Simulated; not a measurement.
## ReTe2 (1T sheet): how robust is the cRPA U?

Wanted: the sensitivity and cost of U and J for ReTe2 (1T sheet).

Main program and level: unnamed code; constrained RPA on PBEsol, plane waves, PAW.

**1. Starting point**

The cell holds 3 atoms: 1 Re and 2 Te. Cell: a = 3.757 Å, b = 3.757 Å, c = 30.489 Å, α = 90.0°, β = 90.0°, γ = 120.0°. Vacuum lies along c.

The structure was relaxed with PBEsol. The structure was generated from a model, not taken from a measurement. The runs that relaxed it are not among those shown. The program's search for lower electronic states was switched off, so nothing shows that the state found is the lowest. Spin-orbit coupling is left out unless a step names it. The default PAW set here is soft_2. Its files were made with PBE. The Coulomb interaction is cut off across the vacuum.

**2. Base: Re t2g + anion p, bands v8 to c1, 6×6×1 mesh, medium accuracy**

Constrained RPA screens the interaction with every transition except those inside the target bands, which a later many-body model would treat itself.

File input.yaml:

```yaml
crystal:
  lattice:
    - [0.0, 2.65677232, 2.65677232]
    - [2.65677232, -2.65677232, 0.0]
    - [17.60259385, 17.60259385, -17.60259385]
  atoms:
    - { symbol: Re, position: [0.0, 0.0, 0.3172382753] }
    - { symbol: Te, position: [0.3333333333, 0.6666666667, 0.3684277619] }
    - { symbol: Te, position: [0.6666666667, 0.3333333333, 0.2660487887] }
  periodic: [true, true, false]
kpoints:
  mp_grid: { grid: [6, 6, 1] }
hamiltonian:
  xc: pbesol
scf:
  occupations: { method: gaussian, width: 0.08 }
  n_extra_bands: 19
  max_iter: 150
  lower_state_search: "off"
output:
  crpa:
    kmesh: [6, 6, 1]
    target_bands: [v8, c1]
    projections:
      - { species: Re, l: d, shell: 5, orbitals: [dxz, dyz, dxy] }
      - { species: Te, l: p, shell: 5 }
  local_orbitals:
    kmesh: [12, 12, 1]
    orbitals:
      - { species: Re, l: d, shell: 5, orbitals: [dxz, dyz, dxy] }
      - { species: Te, l: p, shell: 5 }
    window: { bands: [v8, c1] }
    seedname: lo
```

Run with:

```
dft run input.yaml --threads 8 --pin off --max-ram 14745MiB --backend cpu --events-out ev --progress --plain --runs-dir out
```

Numbers of over 12 decimals in the logs are rounded to 6 here.

The program printed:

```text
scf.n_extra_bands = 19 over 24 filled bands (N_el = 47.0): the run solves 43 bands
Engine: dft, aarch64-unknown-linux-gnu
Pseudopotentials: kind: paw
Pseudopotential: Re, paw, valence charge 15, recommended cutoff 420 eV (normal), Re.paw
Pseudopotential: Te, paw, valence charge 16, recommended cutoff 420 eV (normal), Te.paw
Functional definition: PBEsol
  exchange = pbesol_x
  correlation = pbesol_c
Crystal: 3 atoms, lattice volume = 372.741 Å³
Basis set: ecut = 420 eV, 7349 PW (Γ)
Bands: 43, of which v1, the nominal top of the filled ones, is band 24 counted from 1 (23 counted from 0)
Symmetry: 12 space group operations
Space group: P-3m1 (ITA 164), of the structure as read, at distance tolerance 7.2e-5 Å
k-points: 7 of 36
Non-local potential: Re, projectors of the file, l = 0: 3, l = 1: 2, l = 2: 2, l = 3: 1
Non-local potential: Te, projectors of the file, l = 0: 2, l = 1: 2, l = 2: 2, l = 3: 2
PAW form: soft (Blöchl's): semilocal exchange-correlation on the pseudo side does not see the compensation charge
PAW frozen core: Re, regenerated for the run's functional, and the local potential with it (the file was generated under x = pbe(κ = 0.804, μ = 0.219515), c = pbe(β = 0.066725))
PAW frozen core: Te, regenerated for the run's functional, and the local potential with it (the file was generated under x = pbe(κ = 0.804, μ = 0.219515), c = pbe(β = 0.066725))
PAW one-centre angular grid: Re, 590 points (default); XC on 64 Gauss nodes
PAW one-centre angular grid: Te, 590 points (default); XC on 64 Gauss nodes
Initial density: superposition of atomic densities (neutral atoms: chi_scale 0, normalization atom), corrected by the library's trained network
Initial wavefunctions: pseudopotential atomic-orbital guess
Functional: x = pbesol(κ = 0.804, μ = 0.123457), c = pbesol(β = 0.046)
SCF iter   1: F=—  HF=-24539.122180 eV  |F-HF|=—  |Δ(HF+E_count)|=         —  Δρ=4.93e-3  dr2=1.90e-1  ethr=1.77e-3  ⟨swp⟩=12.1  Hψ=2217  notcnv=0  defer=65
preconditioner: auto → LDOS  [insulator: Δε(μ)=0.293 eV  Ē_g=11.662 eV  σ=0.080 eV  W_gap=0.99  n_scr=24 (ndim 8)  ℏωp=8.4 eV  f_vac=0.763  D(μ)=0.18/eV (n_scr^D=2)  ε∞_Penn≈1.5  β→1.0]
SCF iter   2: F=—  HF=-24539.098333 eV  |F-HF|=—  |Δ(HF+E_count)|=   2.38e-2  Δρ=1.72e-3  dr2=4.22e-2  ethr=4.04e-4  ⟨swp⟩=3.4  Hψ=529  notcnv=0  defer=86
SCF iter   3: F=—  HF=-24539.092668 eV  |F-HF|=—  |Δ(HF+E_count)|=   5.67e-3  Δρ=7.02e-4  dr2=6.57e-3  ethr=8.97e-5  ⟨swp⟩=3.7  Hψ=471  notcnv=0  defer=86
SCF iter   4: F=—  HF=-24539.091667 eV  |F-HF|=—  |Δ(HF+E_count)|=   1.00e-3  Δρ=1.59e-4  dr2=2.51e-4  ethr=1.40e-5  ⟨swp⟩=3.4  Hψ=404  notcnv=0  defer=86
SCF iter   5: F=—  HF=-24539.091639 eV  |F-HF|=—  |Δ(HF+E_count)|=   2.79e-5  Δρ=3.47e-5  dr2=8.96e-6  ethr=5.33e-7  ⟨swp⟩=2.3  Hψ=309  notcnv=0  defer=86
[...]
Harris-Foulkes:  -24539.091643 eV  (|F-HF|=8.93e-9)
Internal energy: -24539.089239 eV  (E = F + TS)
E sigma→0 (E₀):  -24539.090441 eV
Entropy (-TS):   -0.002405 eV (-0.802 meV/atom)
Fermi energy:    -4.159200 eV
--- Per-component energies (eV) ---
  E_band       = -1448.215589
  E_kinetic    = 903.593356
  E_local      = -101982.566388  (includes V_loc(G=0)·N_el)
  E_nonlocal   = -560.513890
  E_hartree    = 50805.281091
  E_xc         = -646.623211
  E_vxc        = -510.780840  (∫ρ·V_xc dr)
  E_paw        = -17702.445305  (= ΣΔE_a)
  E_vpaw       = -908.528115  (= ΣTr[D̂ρ^β])
  E_aug_tail   = -0.000406  (compensation charges beyond the density's cutoff)
  E_ewald      = 44643.202623
  E_core_change = 0.982892  (= ΣΔE_core)
  E_smearing   = -0.002405  (= −TS)
  E_closure    = 0.000000  (closes the sum)
  Σ components = -24539.091643   (vs F -24539.091643, Δ=0.00e0)
--- Band table (eV; the first three rows and the last of 7) ---
  k-point 0: bands = [... 20 lower, -5.6071, -5.6071, -4.9375, -4.0234, -4.0234, -0.6523, -0.5754, -0.5754, ... 15 higher]
  k-point 1: bands = [... 20 lower, -6.1132, -5.5530, -5.3684, -3.8246, -3.6922, -2.0826, -1.0432, -0.1126, ... 15 higher]
  k-point 2: bands = [... 20 lower, -6.2774, -6.2605, -5.6959, -4.0261, -3.8159, -1.7123, -1.0548, -0.4582, ... 15 higher]
  k-point 6: bands = [... 20 lower, -7.3769, -7.3769, -5.0109, -4.0040, -4.0040, -1.9774, -1.9774, 0.1360, ... 15 higher]
  the weakly bound empty levels are not read free of the cell's end (no_gap_told)
--- cRPA (band scheme, projected local orbitals): target bands 17..25 (1-based), 9 Wannier function(s), 6×6×1 mesh, 50 bands' worth read of 55 solved, ecut_chi 136.0 eV, v(q+G=0) probe_charge, pair densities all_electron ---
  bands read: the sum over 50 bands ends inside a degenerate multiplet in 1 slot, whose members it reads at an even weight; the widest, k=0: bands 50 to 51 (counted from 1) at 1/2 each
  χ-basis size per q: N_G = 1322..1413
  window electrons = 15.0000, filled by tetrahedron_uncorrected; constrained ε̄⁻¹(q = 0, 0) head = 0.615196; min gauge Gram eig = 0.3011
  Kanamori averages over each shell's own Wannier functions (sites counted from 0, functions from 1):
  Each shell's averages of U are screened by what lies outside the whole window alone: parameters of one model of all the shells.
    Site 0, 5D, 3 of 5 d orbitals (Wannier functions 1, 2, 3; wannier90's mr 2, 3, 5):
      screened: U = 3.4625 eV, U' = 2.7327 eV, J = 0.3463 eV
      screened, to within: U = 7.3e-3 eV, U' = 7.3e-3 eV, J = 5.6e-4 eV
      bare: V = 12.3396 eV, V' = 11.3106 eV, J = 0.4929 eV
    Site 1, 5P, 3 of 3 p orbitals (Wannier functions 4, 5, 6; wannier90's mr 1, 2, 3):
      screened: U = 3.4354 eV, U' = 2.6296 eV, J = 0.2509 eV
      screened, to within: U = 8.7e-3 eV, U' = 8.7e-3 eV, J = 8.5e-4 eV
      bare: V = 9.4564 eV, V' = 7.8528 eV, J = 0.4424 eV
    Site 2, 5P, 3 of 3 p orbitals (Wannier functions 7, 8, 9; wannier90's mr 1, 2, 3):
      screened: U = 3.4354 eV, U' = 2.6296 eV, J = 0.2509 eV
      screened, to within: U = 8.7e-3 eV, U' = 8.7e-3 eV, J = 8.5e-4 eV
      bare: V = 9.4564 eV, V' = 7.8528 eV, J = 0.4424 eV
  Hermiticity witness max|P − P†| over intra, direct and exchange elements: 1.15e-14 eV (screened), 5.52e-17 eV (bare)
  Reality witness max|Im| over intra, direct and exchange elements: 3.85e-12 eV (screened), 1.40e-11 eV (bare)
[key lines of the parts left out:]
SCF converged after 7 iterations
Free energy (F): -24539.091643 eV
```

It took 6.1 min on 8 threads of Arm Neoverse V2, shared host; peak memory 3.2 GiB.

The column dr2 measures how far the density is from self-consistency, as an energy; F and HF (Harris–Foulkes) agree once it is small.

This step gave:

```
U                                                 : 3.462 eV
U prime (inter-orbital)                           : 2.733 eV
J                                                 : 0.3463 eV
bare V                                            : 12.34 eV
bare J                                            : 0.4929 eV
stated bound on U                                 : 0.007291 eV
U over bare V                                     : 0.2806
electrons in the window                           : 15.00
head of the constrained inverse dielectric matrix : 0.6152
least eigenvalue of the projection's overlap      : 0.3011
target functions                                  : 9
bands in the sums                                 : 50
r.m.s. miss of the model bands                    : 0.001621 eV
width of the target bands                         : 7.104 eV
weight of the projected orbitals in the window    : 0.9349
```

On the Re t2g shell, screening brings the on-site interaction from 12.3 eV down to U = 3.46 eV.

**3. Changed: 3×3×1 mesh**

Changes to input.yaml since step 2:

```diff
@@ -21,3 +21,3 @@
   crpa:
-    kmesh: [6, 6, 1]
+    kmesh: [3, 3, 1]
     target_bands: [v8, c1]
@@ -26,8 +26 @@
       - { species: Te, l: p, shell: 5 }
-  local_orbitals:
-    kmesh: [12, 12, 1]
-    orbitals:
-      - { species: Re, l: d, shell: 5, orbitals: [dxz, dyz, dxy] }
-      - { species: Te, l: p, shell: 5 }
-    window: { bands: [v8, c1] }
-    seedname: lo
```

The program printed:

```text
[...]
Crystal: 3 atoms, lattice volume = 372.741 Å³
Basis set: ecut = 420 eV, 7349 PW (Γ)
Bands: 43, of which v1, the nominal top of the filled ones, is band 24 counted from 1 (23 counted from 0)
Symmetry: 12 space group operations
[...]
k-points: 7 of 36
[...]
SCF iter   1: F=—  HF=-24539.122180 eV  |F-HF|=—  |Δ(HF+E_count)|=         —  Δρ=4.93e-3  dr2=1.90e-1  ethr=1.77e-3  ⟨swp⟩=12.1  Hψ=2217  notcnv=0  defer=65
[...]
SCF iter   7: F=-24539.091643 eV  HF=-24539.091643 eV  |F-HF|=8.93e-9  |Δ(HF+E_count)|=   3.47e-7  Δρ=1.29e-6  dr2=1.32e-8  ethr=2.13e-10  ⟨swp⟩=23.4  Hψ=2506  notcnv=0
SCF 1 converged in 7 iterations: F = -24539.091643 eV  dr2 = 1.32e-8
[...]
NSCF: frozen V_eff on 3 k-points
[...]
cRPA screening: q 1/9
cRPA screening: q 2/9
cRPA screening: q 6/9 (q-point 5)
cRPA screening: q 8/9 (q-point 6)
SCF converged after 7 iterations
[...]
k-point 6: bands = [... 20 lower, -7.3769, -7.3769, -5.0109, -4.0040, -4.0040, -1.9774, -1.9774, 0.1360, ... 15 higher]
  the weakly bound empty levels are not read free of the cell's end (no_gap_told)
[...]
χ-basis size per q: N_G = 1326..1413
[...]
Site 0, 5D, 3 of 5 d orbitals (Wannier functions 1, 2, 3; wannier90's mr 2, 3, 5):
      screened: U = 3.6176 eV, U' = 2.8759 eV, J = 0.3549 eV
      screened, to within: U = 9.1e-3 eV, U' = 9.1e-3 eV, J = 6.8e-4 eV
      bare: V = 12.5064 eV, V' = 11.4710 eV, J = 0.4994 eV
    Site 1, 5P, 3 of 3 p orbitals (Wannier functions 4, 5, 6; wannier90's mr 1, 2, 3):
      screened: U = 3.4607 eV, U' = 2.6569 eV, J = 0.2468 eV
      screened, to within: U = 9.9e-3 eV, U' = 9.9e-3 eV, J = 9.9e-4 eV
      bare: V = 9.5532 eV, V' = 7.9646 eV, J = 0.4366 eV
    Site 2, 5P, 3 of 3 p orbitals (Wannier functions 7, 8, 9; wannier90's mr 1, 2, 3):
      screened: U = 3.4607 eV, U' = 2.6569 eV, J = 0.2468 eV
      screened, to within: U = 9.9e-3 eV, U' = 9.9e-3 eV, J = 9.9e-4 eV
      bare: V = 9.5532 eV, V' = 7.9646 eV, J = 0.4366 eV
[...]
[key lines of the parts left out:]
Free energy (F): -24539.091643 eV
Fermi energy:    -4.159200 eV
```

Wall time 49 s (8 threads); peak memory 3 GiB; 6 min of CPU time.

Numbers from this step:

| Property | Result |
| --- | --- |
| U | 3.618 eV |
| U prime (inter-orbital) | 2.876 eV |
| J | 0.3549 eV |
| bare V | 12.51 eV |
| bare J | 0.4994 eV |
| stated bound on U | 0.009056 eV |
| U over bare V | 0.2893 |
| electrons in the window | 15.00 |
| head of the constrained inverse dielectric matrix | 0.5944 |
| least eigenvalue of the projection's overlap | 0.3011 |
| target functions | 9 |
| bands in the sums | 50 |
| width of the target bands | 7.104 eV |
| weight of the projected orbitals in the window | 0.9349 |

On the Re t2g shell, screening brings the on-site interaction from 12.5 eV down to U = 3.62 eV.

**4. Changed: accuracy high**

Changes to input.yaml since step 3:

```diff
@@ -21,3 +21,3 @@
   crpa:
-    kmesh: [3, 3, 1]
+    kmesh: [6, 6, 1]
     target_bands: [v8, c1]
@@ -26 +26,2 @@
       - { species: Te, l: p, shell: 5 }
+    accuracy: high
```

The program printed:

```text
[...]
Crystal: 3 atoms, lattice volume = 372.741 Å³
Basis set: ecut = 420 eV, 7349 PW (Γ)
Bands: 43, of which v1, the nominal top of the filled ones, is band 24 counted from 1 (23 counted from 0)
Symmetry: 12 space group operations
[...]
k-points: 7 of 36
[...]
screened: U = 3.4359 eV, U' = 2.6299 eV, J = 0.2509 eV
      screened, to within: U = 5.9e-4 eV, U' = 5.9e-4 eV, J = 5.0e-5 eV
      bare: V = 9.4564 eV, V' = 7.8528 eV, J = 0.4424 eV
    Site 2, 5P, 3 of 3 p orbitals (Wannier functions 7, 8, 9; wannier90's mr 1, 2, 3):
      screened: U = 3.4359 eV, U' = 2.6299 eV, J = 0.2509 eV
      screened, to within: U = 5.9e-4 eV, U' = 5.9e-4 eV, J = 5.0e-5 eV
      bare: V = 9.4564 eV, V' = 7.8528 eV, J = 0.4424 eV
[...]
[key lines of the parts left out:]
SCF converged after 7 iterations
Free energy (F): -24539.091643 eV
Fermi energy:    -4.159200 eV
```

Elapsed: 11 min, on 8 threads; peak memory 3.5 GiB.

This step gave:

```yaml
u: 3.463 eV
u_prime_inter_orbital: 2.733 eV
j: 0.3464 eV
bare_v: 12.34 eV
bare_j: 0.4929 eV
stated_bound_on_u: 5.60e-4 eV
u_over_bare_v: 0.2806
electrons_in_the_window: 15.00
head_of_the_constrained_inverse_dielectric_matrix: 0.6152
least_eigenvalue_of_the_projection_s_overlap: 0.3011
target_functions: 9
bands_in_the_sums: 50
width_of_the_target_bands: 7.104 eV
weight_of_the_projected_orbitals_in_the_window: 0.9349
```

On the Re t2g shell, screening brings the on-site interaction from 12.3 eV down to U = 3.46 eV.

**5. Changed: sums over states on smooth products**

Changes to input.yaml since step 4:

```diff
@@ -26,2 +26,5 @@
       - { species: Te, l: p, shell: 5 }
-    accuracy: high
+    accuracy: sum_over_states
+    pair_densities: pseudo
+    n_empty_bands: 48
+    ecut_chi: 136
```

The program printed:

```text
[...]
Crystal: 3 atoms, lattice volume = 372.741 Å³
Basis set: ecut = 420 eV, 7349 PW (Γ)
Bands: 43, of which v1, the nominal top of the filled ones, is band 24 counted from 1 (23 counted from 0)
Symmetry: 12 space group operations
[...]
k-points: 7 of 36
[...]
screened: U = 3.6090 eV, U' = 2.7388 eV, J = 0.4107 eV
      bare: V = 12.3396 eV, V' = 11.3106 eV, J = 0.4929 eV
    Site 1, 5P, 3 of 3 p orbitals (Wannier functions 4, 5, 6; wannier90's mr 1, 2, 3):
      screened: U = 3.6350 eV, U' = 2.6702 eV, J = 0.2997 eV
      bare: V = 9.4564 eV, V' = 7.8528 eV, J = 0.4424 eV
    Site 2, 5P, 3 of 3 p orbitals (Wannier functions 7, 8, 9; wannier90's mr 1, 2, 3):
      screened: U = 3.6350 eV, U' = 2.6702 eV, J = 0.2997 eV
      bare: V = 9.4564 eV, V' = 7.8528 eV, J = 0.4424 eV
[...]
[key lines of the parts left out:]
SCF converged after 7 iterations
Free energy (F): -24539.091643 eV
Fermi energy:    -4.159200 eV
```

Run time: 28 s. Hardware: 8 threads; peak memory 1.1 GiB; 3.3 min of CPU time.

This variant gives U = 3.61 eV against 3.46 eV. It is a finite sum over empty states with no bound on its error and stays out of the table below.

(Continued in part 2 of 2.)

[Paths, hosts, dates, memory and timing lines, banners, echoed tables and standing remarks are left out of the program output.]

[Logs are printed without paths, hosts, clocks, repeated set-up lines and the standing remarks that a program may print on its own settings, such as how far it seeks lower states.]

[Runs of the session that timed out or met a known fault of the program may be left out.]

[Hosts, paths, dates, database ids (printed as entryN), source tags and the programs' standing remarks are cut or masked in the printed files.]
